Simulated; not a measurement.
# Calculated records

```json
{"subject": "TiGe (model cell, started as NiAs type): the cell at rest", "lattice_ang": [[3.5363, -0.0, 0.0], [-1.7681, 3.0625, -0.0], [0.0, -0.0, 6.417]], "atoms": [["Ti", 0.0, 0.0, 0.0], ["Ti", 0.0, 0.0, 0.5], ["Ge", 0.3333, 0.6667, 0.25], ["Ge", 0.6667, 0.3333, 0.75]], "method": "DFT PBEsol, scalar-relativistic, plane waves, PAW", "program": "unnamed code", "settings_of_one_run": "cutoff 420 eV, 12×12×6 k-mesh, Methfessel-Paxton occupations, smearing width 0.15 eV", "cost": "4 runs, 24 s in all on 4 threads of Arm Neoverse V2, shared host (the runs of this entry)", "notes": "The structure was built from a prototype and need not be the compound’s stable phase. The starting cell was built on a prototype and not taken from a measurement, so the phase need not exist.", "results": {"space_group_after_relaxation_within_0p01_a": "P6_3/mmc", "lattice_constant_a": "3.536 Å", "lattice_constant_b": "3.536 Å", "lattice_constant_c": "6.417 Å", "volume_per_atom": "17.4 Å³"}}
```

[Logs are printed without paths, hosts, clocks, repeated set-up lines and the standing remarks that a program may print on its own settings, such as how far it seeks lower states.]

[Hosts, paths, dates, database ids (printed as entryN), source tags and the programs' standing remarks are cut or masked in the printed files.]
